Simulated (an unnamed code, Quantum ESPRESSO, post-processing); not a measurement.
Entries from a set of simulations; values are calculated unless marked as measured.

```cif
data_mg10bn
_symmetry_space_group_name_H-M 'P 1'
_symmetry_Int_Tables_number 1
_cell_length_a 7.5000
_cell_length_b 7.5000
_cell_length_c 32.4936
_cell_angle_alpha 90.000
_cell_angle_beta 90.000
_cell_angle_gamma 90.000
_cell_volume 1827.76
loop_
_atom_site_label
_atom_site_type_symbol
_atom_site_fract_x
_atom_site_fract_y
_atom_site_fract_z
_atom_site_occupancy
Mg1 Mg 0.50000 0.50000 0.00000 1
Mg2 Mg 0.50000 0.50000 0.09233 1
Mg3 Mg 0.50000 0.50000 0.18465 1
Mg4 Mg 0.50000 0.50000 0.27698 1
Mg5 Mg 0.50000 0.50000 0.36930 1
B6 B 0.50000 0.50000 0.43730 1
N7 N 0.50000 0.50000 0.47669 1
Mg8 Mg 0.50000 0.50000 0.53837 1
Mg9 Mg 0.50000 0.50000 0.63070 1
Mg10 Mg 0.50000 0.50000 0.72302 1
Mg11 Mg 0.50000 0.50000 0.81535 1
Mg12 Mg 0.50000 0.50000 0.90767 1
_calc_subject 'BN in line between two Mg chains: ballistic transmission'
_calc_method 'plane-wave DFT, PBE, GBRV ultrasoft pseudopotentials (and 3 further levels or steps)'
_calc_program 'Quantum ESPRESSO 7.5, the unnamed code and post-processing'
_calc_settings_of_one_run 'cutoff 34 Ry, smearing, Marzari-Vanderbilt smearing, smearing width 0.01 Ry, SCF threshold 1.00e-7 Ry, gbrv-pbe-1.5 potentials, 1×1×3 k-mesh, mpi ranks 2, pools 1, omp threads 1'
_calc_notes 'The geometry is as built, not relaxed, and the leads are short.'
_calc_conductance_by_pwcond_in_doubt '0 G₀'
_calc_conductance_by_dft '0 G₀'
```

Measured cost of this study's runs, whether or not they are used above (PBE, Mg10BN, 12 atoms), on shared hosts:

| program | run | k-mesh | cutoff | hardware | wall time |
| --- | --- | --- | --- | --- | --- |
| unnamed code | SCF and transmission | 1×1×4 | 420 eV | 2 threads of Arm Neoverse V2 | 58 s |

Each time is that of one step. Some steps read the files of earlier runs, which need not all be listed here.

[Logs are printed without paths, hosts, clocks, repeated set-up lines and the standing remarks that a program may print on its own settings, such as how far it seeks lower states.]

[Hosts, paths, dates, database ids (printed as entryN), source tags and the programs' standing remarks are cut or masked in the printed files.]

[Maps of the electrostatic potential energy from the unnamed code leave out the sawtooth potential of an applied field or a dipole correction, so their vacuum need not be flat; planar profiles and work functions include it.]
